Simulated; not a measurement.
# The stack of 2H-MoS2 under 2H-WS2, shifted by a third of the diagonal between two gates, part 2 of 4

How does the stack of 2H-MoS2 under 2H-WS2, shifted by a third of the diagonal take up charge from its gate?

Plane-wave DFT, LDA, built-in PAW (the session's first sound run).

So far. Step 2 (Relaxation): The lattice constant a goes from 3.180 to 3.125 Å.

## 3. Gated layer, added electrons 0, start network

The slab is cut off from its images along the normal. A charged sheet stands for each gate, the layer takes the opposite charge, and a barrier ahead of the sheet keeps electrons from leaking to it. The uncharged case sets the zero; a dense mesh is needed because few carriers fill a small part of the zone.

The cell differs from the one that the last finished run ended in (c 50.438 → 48.832 Å).

input.yaml

```yaml
crystal:
  lattice:
    - [3.1254575362, 0.0, 0.0]
    - [-1.5627287681, 2.7067256248, 0.0]
    - [0.0, 0.0, 48.8324601009]
  atoms:
    - { symbol: S, position: [0.3333333333, 0.6666666667, 0.4064919105] }
    - { symbol: Mo, position: [0.0, 0.0, 0.4382598728] }
    - { symbol: S, position: [0.3333333333, 0.6666666667, 0.4700402228] }
    - { symbol: S, position: [0.6666666667, 0.3333333333, 0.529563426] }
    - { symbol: W, position: [0.3333333333, 0.6666666667, 0.5615582694] }
    - { symbol: S, position: [0.6666666667, 0.3333333333, 0.5935080895] }
  periodic: [true, true, false]
  symmetry: { detect: true }
kpoints:
  mp_grid: { grid: [54, 54, 1] }
  band_path:
    path: [[0, 0, 0], [0.5, 0, 0], [0.33333333, 0.33333333, 0], [0, 0, 0]]
    npoints: 16
hamiltonian:
  xc: lda
scf:
  occupations: { method: fermi_dirac, width: 0.02585 }
  convergence: { dr2_threshold: 1.0e-10 }
output:
  forces: true
  eigenvalues: true
  dos: { projected: true, e_range: [-3, 3], de: 0.01 }
  write_potential: true
  write_density: true
  volumetric_format: npy
  elf: true
external_charges:
  - { charge: 0, barrier: 10, axis: 3, height: 32.482, sigma: 0.25 }
  - { charge: 0, barrier: 10, axis: 3, height: 16.35, sigma: 0.25 }
```

Command:

```bash
dft run input.yaml --threads 4 --pin off --max-ram 12288MiB --backend cpu --events-out ev --progress --plain --runs-dir out
```

Numbers of over 12 decimals in the logs are rounded to 6 here.

The program printed:

```text
[...]
Crystal: 6 atoms, lattice volume = 413.111 Å³
Basis set: ecut = 420 eV, 8035 PW (Γ)
Bands: 32, of which v1, the nominal top of the filled ones, is band 26 counted from 1 (25 counted from 0)
Symmetry: 6 space group operations
[...]
k-points: 271 of 2916 (time reversal used)
[...]
SCF iter   1: F=—  HF=-18456.481543 eV  |F-HF|=—  |Δ(HF+E_count)|=         —  Δρ=4.84e-3  dr2=1.83e-1  ethr=1.77e-3  ⟨swp⟩=17.6  Hψ=79754  notcnv=0
[...]
SCF iter  15: F=-18456.465539 eV  HF=-18456.465539 eV  |F-HF|=1.67e-10  |Δ(HF+E_count)|=  8.73e-11  Δρ=2.55e-8  dr2=1.36e-11  ethr=1.00e-12  ⟨swp⟩=10.0  Hψ=56410  notcnv=0
SCF 1 converged in 15 iterations: F = -18456.465539 eV  dr2 = 1.36e-11
[...]
NSCF: frozen V_eff on 49 k-points
[...]
SCF converged after 15 iterations
Free energy (F): -18456.465539 eV
[...]
Internal energy: -18456.465539 eV  (E = F + TS)
E sigma→0 (E₀):  -18456.465539 eV
Fermi energy:    -4.900678 eV
[...]
--- Forces (eV/Å), atoms and charges each counted from 1 ---
  atom   1  S      0.00000000    -0.00000000     0.00510510
  atom   2  Mo     0.00000000     0.00000000     0.00245670
  atom   3  S      0.00000000    -0.00000000    -0.00394660
  atom   4  S      0.00000000     0.00000000    -0.00035789
  atom   5  W      0.00000000     0.00000000    -0.00030919
  atom   6  S      0.00000000    -0.00000000    -0.00299735
  external charge   1     0.00000000     0.00000000     0.00405386
  external charge   2     0.00000000     0.00000000    -0.00408157
  max |Σ_I F_I| component, the external charges' with the atoms': 7.69e-5 eV/Å
--- Band table (eV; the first three rows and the last of 271) ---
  k-point 0: bands = [... 22 lower, -7.5431, -7.4611, -6.3707, -5.5035, -3.1759, -3.1759, -2.9457, -2.9457, ... 2 higher]
  k-point 1: bands = [... 22 lower, -7.5372, -7.3762, -6.3707, -5.5106, -3.1838, -3.1663, -2.9532, -2.9356, ... 2 higher]
  k-point 2: bands = [... 22 lower, -7.5193, -7.2658, -6.3709, -5.5325, -3.2062, -3.1382, -2.9750, -2.9381, ... 2 higher]
  k-point 270: bands = [... 22 lower, -8.4141, -8.2259, -6.0864, -5.9941, -4.2563, -3.9999, -3.0772, -2.7692, ... 2 higher]
```

The job ended after 2.8 min (4 threads of Arm Neoverse V2, shared host; peak memory 2.6 GiB).

Numbers from this step:

| Item | Value |
| --- | --- |
| gap on the k-mesh | 1.247 eV |
| gap along the path | 1.247 eV |
| smallest direct gap along the path | 1.738 eV |
| gap, the smaller of path and mesh | 1.247 eV |
| potential beyond the upper barrier and gate, less the barrier, from the Fermi level | 4.838 eV |

Running mean over a fixed 2.6 Å (it still follows the layers) of the planar mean; beyond a gate it holds the 10 eV model barrier. Electron's electrostatic potential energy less the Fermi level against z:

```csv
z (Å),electron's electrostatic potential energy less the Fermi level (eV)
4,15.0
6,15.0
8,15.0
10,15.0
12,15.0
14,15.0
16,11.3
18,3.87
20,-7.69
22,-12.5
24,-1.28
26,-7.65
28,-12.4
30,-0.463
32,7.94
34,14.7
36,14.8
38,14.8
40,14.8
42,14.8
44,14.8
```

The density of states has structure finer than the step of the table below, so its rows give means over 0.2 eV, whole bins alone (the curve runs from -3 to 1.71 eV). Peaks (eV: height): -2.98: 11.5, -2.55: 5.56, -2.02: 10.6, -1.47: 5.81, 1.21: 8.74, 1.44: 10.9, 1.63: 10.1.

The density of states by energy, zero at the Fermi level of the run, which the smearing sets inside the gap; means over each step:

```csv
energy (eV),density of states (states/eV a cell)
-2.8,5.11
-2.6,4.61
-2.4,3.53
-2.2,3.38
-2.0,7.39
-1.8,4.75
-1.6,3.93
-1.4,2.33
-1.2,0.940
-1.0,0.306
-0.8,0.303
-0.6,0.165
-0.4,0
-0.2,0
0.0,0
0.2,0
0.4,0
0.6,0.441
0.8,2.42
1.0,4.19
1.2,5.73
1.4,5.62
1.6,7.87
```

Projected DOS per atom over height of the atomic layer and energy from the Fermi level. Layers: S Mo S S W S from below.

Ten even steps from '0' (0.00 states/eV) to '9' (2.96 states/eV), each cell a mean:
```
292162
271141
291030
151020
020000
000000
000000
000000
000000
000000
000000
000000
000000
000010
020020
141031
151141
353252
202111
212312
312212
424313
```
Columns: height of the atomic layer (Å) from 19.9 to 29.0 (not evenly spaced); rows upwards: energy from the Fermi level (eV) from -2.98 to 1.67.

Electronic bands along the path, in eV, zero at the Fermi level of the run, which the smearing sets inside the gap:

```csv
point,band 23,band 24,band 25,band 26,band 27,band 28,band 29,band 30
Γ,-2.64,-2.56,-1.47,-0.60,1.72,1.72,1.96,1.96
halfway,-2.87,-2.35,-2.04,-1.91,0.93,1.30,1.43,1.61
M,-2.24,-2.03,-2.03,-1.83,1.26,1.77,1.98,2.29
halfway,-3.29,-3.04,-1.54,-1.47,1.12,1.62,2.05,2.33
K,-3.51,-3.33,-1.19,-1.09,0.64,0.90,1.82,2.13
halfway,-2.44,-2.13,-2.01,-1.97,0.66,1.04,1.46,1.61
Γ,-2.64,-2.56,-1.47,-0.60,1.72,1.72,1.96,1.96
```

Electrostatic potential energy in the ca plane at fractional y = 0.667, with atoms of S and W within 0.2 Å of it. With pseudopotentials it is smooth inside the atoms' cores, unlike the true potential.

Values in eV, 5 rows by 16 columns, each cell a mean:
```
 -1  -4 -18 -17  -4  -1  -4 -13  -7  -7 -13  -4   0   1   8  10
 -3 -11 -13 -12 -11  -3  -3  -9 -15 -15  -9  -3   0   1   8  10
-13 -39 -12 -13 -40 -12  -1  -6 -39 -40  -6  -1   0   1   8  10
-17 -41 -13 -15 -42 -15  -1  -6 -42 -43  -6  -1   0   1   8  10
 -6 -21 -11 -11 -21  -5  -2  -7 -24 -24  -7  -2   0   1   8  10
```
Columns run along c (16.0 Å, from fractional 0.38 to 0.71 of the cell; values clipped at the 3rd and 97th percentile), rows up along a (3.1 Å). Atoms in or near the plane, at fractional coordinates: S at (0.41, 0.33), S at (0.47, 0.33), W at (0.56, 0.33).

Valence density in the ca plane at fractional y = 0.667, with atoms of S and W within 0.2 Å of it. It is the smooth field of the valence electrons, not physical close to the nuclei.

Ten steps, logarithmic in the rise over the least value, from '0' (0.0 e/Å³) to '9' (5.0 e/Å³), each cell a mean:
```
00000000000000000123344565443321113455544444
00000000000000000122334565433321113455544444
00000000000000001234554455455442112345555554
00000000000000001356665444566654212234578986
00000000000000002466566444565665311223589997
00000000000000012466466444565565311223589997
00000000000000002356665444566664211234579986
00000000000000001245555455455543112344456655
```
Columns run along c (16.0 Å, from fractional 0.26 to 0.59 of the cell), rows up along a (3.1 Å). Atoms in or near the plane, at fractional coordinates: S at (0.41, 0.33), S at (0.47, 0.33), W at (0.56, 0.33).

ELF in the ca plane at fractional y = 0.667, with atoms of S and W within 0.2 Å of it. It is the smooth field of the valence electrons, not physical close to the nuclei.

Ten even steps from '0' (0.00) to '9' (0.93), each cell a mean:
```
00000000000000000122331243123321016787743235
00000000000000000012221243122210026787753336
00000000000000013567774222367764113677532224
00000000000000247998887422688898401244336753
00000000000001379996147523762399710012265365
00000000000001479995147523761399710012264265
00000000000000258998787423687899400233246763
00000000000000014678875222368875103566523323
```
Columns run along c (16.0 Å, from fractional 0.26 to 0.59 of the cell), rows up along a (3.1 Å). Atoms in or near the plane, at fractional coordinates: S at (0.41, 0.33), S at (0.47, 0.33), W at (0.56, 0.33).

The gap, the smaller of path and mesh, is 1.247 eV.

## 4. Gated layer, added electrons 1×10¹³ per cm², start atoms

input.yaml, the sections that differ from step 3:

```yaml
total_charge: -0.00846
kpoints:
  mp_grid: { grid: [54, 54, 1] }
output:
  forces: true
  eigenvalues: true
  write_potential: true
  write_density: true
  volumetric_format: npy
external_charges:
  - { charge: 0, barrier: 10, axis: 3, height: 32.482, sigma: 0.25 }
  - { charge: 0.00423, axis: 3, height: 33.982, sigma: 0.5 }
  - { charge: 0, barrier: 10, axis: 3, height: 16.35, sigma: 0.25 }
  - { charge: 0.00423, axis: 3, height: 14.85, sigma: 0.5 }
# crystal, hamiltonian, scf: as in step 3
```

The program printed:

```text
[...]
Crystal: 6 atoms, lattice volume = 413.111 Å³
Basis set: ecut = 420 eV, 8035 PW (Γ)
Bands: 33, of which v1, the nominal top of the filled ones, is band 26 counted from 1 (25 counted from 0)
Symmetry: 6 space group operations
[...]
k-points: 271 of 2916 (time reversal used)
[...]
SCF iter   1: F=—  HF=-18458.347788 eV  |F-HF|=—  |Δ(HF+E_count)|=         —  Δρ=3.46e-2  dr2=6.86e0  ethr=3.10e-3  ⟨swp⟩=20.4  Hψ=85397  notcnv=0
[...]
SCF iter  18: F=-18456.500696 eV  HF=-18456.500696 eV  |F-HF|=1.16e-10  |Δ(HF+E_count)|=  1.31e-10  Δρ=8.29e-8  dr2=8.82e-11  ethr=1.00e-12  ⟨swp⟩=27.7  Hψ=88228  notcnv=0
SCF 1 converged in 18 iterations: F = -18456.500696 eV  dr2 = 8.82e-11
[...]
SCF converged after 18 iterations
Free energy (F): -18456.500696 eV
[...]
Internal energy: -18456.499874 eV  (E = F + TS)
E sigma→0 (E₀):  -18456.500285 eV
Entropy (-TS):   -0.000822 eV (-0.137 meV/atom)
Fermi energy:    -3.935931 eV
[...]
--- Forces (eV/Å), atoms and charges each counted from 1 ---
  atom   1  S      0.00000000    -0.00000000     0.00421019
  atom   2  Mo     0.00000000    -0.00000000    -0.00260084
  atom   3  S      0.00000000    -0.00000000     0.00214704
  atom   4  S      0.00000000    -0.00000000    -0.00743892
  atom   5  W     -0.00000000     0.00000000     0.00588668
  atom   6  S     -0.00000000    -0.00000000    -0.00225134
  external charge   1     0.00000000     0.00000000     0.00429033
  external charge   2     0.00000000     0.00000000    -0.00019126
  external charge   3     0.00000000     0.00000000    -0.00431965
  external charge   4     0.00000000     0.00000000     0.00019127
  max |Σ_I F_I| component, the external charges' with the atoms': 7.65e-5 eV/Å
--- Band table (eV; the first three rows and the last of 271) ---
  k-point 0: bands = [... 22 lower, -7.1848, -7.1119, -6.0181, -5.1451, -2.8074, -2.8074, -2.5965, -2.5965, ... 3 higher]
  k-point 1: bands = [... 22 lower, -7.1804, -7.0234, -6.0181, -5.1523, -2.8152, -2.7977, -2.6041, -2.5855, ... 3 higher]
  k-point 2: bands = [... 22 lower, -7.1628, -6.9124, -6.0182, -5.1740, -2.8376, -2.7698, -2.6255, -2.5734, ... 3 higher]
  k-point 270: bands = [... 22 lower, -8.0691, -7.8618, -5.7161, -5.6459, -3.8850, -3.6513, -2.7123, -2.4236, ... 3 higher]
```

It took 2.9 min on 4 threads; peak memory 2.6 GiB; 12 min of CPU time.

This step gave:

| Item | Value |
| --- | --- |
| energy at zero smearing | -18456.5003 eV |
| potential beyond the upper barrier and gate, less the barrier, from the Fermi level | 3.861 eV |

Against the uncharged case this takes +0.96 V.

## 5. Gated layer, added electrons 2×10¹³ per cm², start atoms

input.yaml: that of step 4 with these lines changed.

```diff
@@ -14,3 +14,3 @@
   symmetry: { detect: true }
-total_charge: -0.00846
+total_charge: -0.01692
 kpoints:
@@ -30,4 +30,4 @@
   - { charge: 0, barrier: 10, axis: 3, height: 32.482, sigma: 0.25 }
-  - { charge: 0.00423, axis: 3, height: 33.982, sigma: 0.5 }
+  - { charge: 0.00846, axis: 3, height: 33.982, sigma: 0.5 }
   - { charge: 0, barrier: 10, axis: 3, height: 16.35, sigma: 0.25 }
-  - { charge: 0.00423, axis: 3, height: 14.85, sigma: 0.5 }
+  - { charge: 0.00846, axis: 3, height: 14.85, sigma: 0.5 }
```

The program printed:

```text
[...]
Crystal: 6 atoms, lattice volume = 413.111 Å³
Basis set: ecut = 420 eV, 8035 PW (Γ)
Bands: 33, of which v1, the nominal top of the filled ones, is band 26 counted from 1 (25 counted from 0)
Symmetry: 6 space group operations
[...]
k-points: 271 of 2916 (time reversal used)
[...]
--- Band table (eV; the first three rows and the last of 271) ---
  k-point 0: bands = [... 22 lower, -6.8223, -6.7642, -5.6670, -4.7877, -2.4431, -2.4431, -2.2458, -2.2458, ... 3 higher]
  k-point 1: bands = [... 22 lower, -6.8239, -6.6717, -5.6669, -4.7948, -2.4510, -2.4335, -2.2534, -2.2345, ... 3 higher]
  k-point 2: bands = [... 22 lower, -6.8069, -6.5603, -5.6670, -4.8165, -2.4734, -2.4056, -2.2749, -2.2121, ... 3 higher]
  k-point 270: bands = [... 22 lower, -7.7220, -7.5016, -5.3505, -5.2953, -3.5186, -3.3002, -2.3514, -2.0760, ... 3 higher]
[key lines of the parts left out:]
SCF converged after 16 iterations
Free energy (F): -18456.532709 eV
Fermi energy:    -3.558026 eV
```

Run time: 2.8 min. Hardware: 4 threads; peak memory 2.6 GiB; 11 min of CPU time.

Against the uncharged case this takes +1.34 V.

## 6. Gated layer, added electrons 4×10¹³ per cm², start atoms

input.yaml: that of step 5 with these lines changed.

```diff
@@ -14,3 +14,3 @@
   symmetry: { detect: true }
-total_charge: -0.01692
+total_charge: -0.03384
 kpoints:
@@ -30,4 +30,4 @@
   - { charge: 0, barrier: 10, axis: 3, height: 32.482, sigma: 0.25 }
-  - { charge: 0.00846, axis: 3, height: 33.982, sigma: 0.5 }
+  - { charge: 0.01692, axis: 3, height: 33.982, sigma: 0.5 }
   - { charge: 0, barrier: 10, axis: 3, height: 16.35, sigma: 0.25 }
-  - { charge: 0.00846, axis: 3, height: 14.85, sigma: 0.5 }
+  - { charge: 0.01692, axis: 3, height: 14.85, sigma: 0.5 }
```

The program printed:

```text
[...]
Crystal: 6 atoms, lattice volume = 413.111 Å³
Basis set: ecut = 420 eV, 8035 PW (Γ)
Bands: 33, of which v1, the nominal top of the filled ones, is band 26 counted from 1 (25 counted from 0)
Symmetry: 6 space group operations
[...]
k-points: 271 of 2916 (time reversal used)
[...]
--- Band table (eV; the first three rows and the last of 271) ---
  k-point 0: bands = [... 22 lower, -6.1012, -6.0723, -4.9683, -4.0758, -1.7222, -1.7222, -1.5436, -1.5436, ... 3 higher]
  k-point 1: bands = [... 22 lower, -6.1104, -5.9710, -4.9681, -4.0828, -1.7302, -1.7126, -1.5513, -1.5320, ... 3 higher]
  k-point 2: bands = [... 22 lower, -6.0975, -5.8595, -4.9681, -4.1042, -1.7527, -1.6846, -1.5733, -1.5006, ... 3 higher]
  k-point 270: bands = [... 22 lower, -7.0262, -6.7881, -4.6273, -4.5922, -2.7942, -2.5960, -1.6367, -1.3795, ... 3 higher]
[key lines of the parts left out:]
SCF converged after 15 iterations
Free energy (F): -18456.587980 eV
Fermi energy:    -2.825092 eV
```

It took 2.7 min on 4 threads; peak memory 2.6 GiB.

Against the uncharged case this takes +2.08 V.

## 7. Gated layer, added electrons 7×10¹³ per cm², start atoms

input.yaml: that of step 6 with these lines changed.

```diff
@@ -14,3 +14,3 @@
   symmetry: { detect: true }
-total_charge: -0.03384
+total_charge: -0.059218
 kpoints:
@@ -30,4 +30,4 @@
   - { charge: 0, barrier: 10, axis: 3, height: 32.482, sigma: 0.25 }
-  - { charge: 0.01692, axis: 3, height: 33.982, sigma: 0.5 }
+  - { charge: 0.029609, axis: 3, height: 33.982, sigma: 0.5 }
   - { charge: 0, barrier: 10, axis: 3, height: 16.35, sigma: 0.25 }
-  - { charge: 0.01692, axis: 3, height: 14.85, sigma: 0.5 }
+  - { charge: 0.029609, axis: 3, height: 14.85, sigma: 0.5 }
```

The program printed:

```text
[...]
Crystal: 6 atoms, lattice volume = 413.111 Å³
Basis set: ecut = 420 eV, 8035 PW (Γ)
Bands: 33, of which v1, the nominal top of the filled ones, is band 26 counted from 1 (25 counted from 0)
Symmetry: 6 space group operations
[...]
k-points: 271 of 2916 (time reversal used)
[...]
--- Band table (eV; the first three rows and the last of 271) ---
  k-point 0: bands = [... 22 lower, -5.0317, -5.0317, -3.9284, -3.0158, -0.6543, -0.6543, -0.4938, -0.4938, ... 3 higher]
  k-point 1: bands = [... 22 lower, -5.0410, -4.9267, -3.9283, -3.0227, -0.6623, -0.6446, -0.5018, -0.4821, ... 3 higher]
  k-point 2: bands = [... 22 lower, -5.0407, -4.8163, -3.9280, -3.0437, -0.6853, -0.6164, -0.5248, -0.4489, ... 3 higher]
  k-point 270: bands = [... 22 lower, -5.9849, -5.7299, -3.5564, -3.5397, -1.7217, -1.5419, -0.5774, -0.3376, ... 3 higher]
[key lines of the parts left out:]
SCF converged after 15 iterations
Free energy (F): -18456.649527 eV
Fermi energy:    -1.747791 eV
```

It took 2.6 min on 4 threads; peak memory 2.6 GiB.

Against the uncharged case this takes +3.15 V.

## 8. Gated layer, added electrons 11×10¹³ per cm², start atoms

input.yaml: that of step 7 with these lines changed.

```diff
@@ -14,3 +14,3 @@
   symmetry: { detect: true }
-total_charge: -0.059218
+total_charge: -0.093058
 kpoints:
@@ -30,4 +30,4 @@
   - { charge: 0, barrier: 10, axis: 3, height: 32.482, sigma: 0.25 }
-  - { charge: 0.029609, axis: 3, height: 33.982, sigma: 0.5 }
+  - { charge: 0.046529, axis: 3, height: 33.982, sigma: 0.5 }
   - { charge: 0, barrier: 10, axis: 3, height: 16.35, sigma: 0.25 }
-  - { charge: 0.029609, axis: 3, height: 14.85, sigma: 0.5 }
+  - { charge: 0.046529, axis: 3, height: 14.85, sigma: 0.5 }
```

The program printed:

```text
[...]
Crystal: 6 atoms, lattice volume = 413.111 Å³
Basis set: ecut = 420 eV, 8035 PW (Γ)
Bands: 33, of which v1, the nominal top of the filled ones, is band 26 counted from 1 (25 counted from 0)
Symmetry: 6 space group operations
[...]
k-points: 271 of 2916 (time reversal used)
[...]
--- Band table (eV; the first three rows and the last of 271) ---
  k-point 0: bands = [... 22 lower, -3.6265, -3.6265, -2.5586, -1.6188, 0.7487, 0.7487, 0.8930, 0.8930, ... 3 higher]
  k-point 1: bands = [... 22 lower, -3.6358, -3.5471, -2.5583, -1.6255, 0.7404, 0.7585, 0.8844, 0.9046, ... 3 higher]
  k-point 2: bands = [... 22 lower, -3.6478, -3.4408, -2.5578, -1.6461, 0.7166, 0.7868, 0.8599, 0.9380, ... 3 higher]
  k-point 270: bands = [... 22 lower, -4.6076, -4.3385, -2.1496, -2.1480, -0.3131, -0.1478, 0.8147, 1.0393, ... 3 higher]
[key lines of the parts left out:]
SCF converged after 14 iterations
Free energy (F): -18456.692493 eV
Fermi energy:    -0.336629 eV
```

Wall time 2.6 min (4 threads); peak memory 2.6 GiB.

Against the uncharged case this takes +4.56 V.

(Part 2 of 4 ends here.)

[Logs are printed without paths, hosts, clocks, repeated set-up lines and the standing remarks that a program may print on its own settings, such as how far it seeks lower states.]

[Hosts, paths, dates, database ids (printed as entryN), source tags and the programs' standing remarks are cut or masked in the printed files.]

[Maps of the electrostatic potential energy from the program leave out the sawtooth potential of an applied field or a dipole correction, so their vacuum need not be flat; planar profiles and work functions include it.]

[The density of states shown here was stored with 400 of the rows of the run's finer table, so its peaks can read low, often by over a quarter, or be missed, and its means over a window can be off by a tenth or more.]
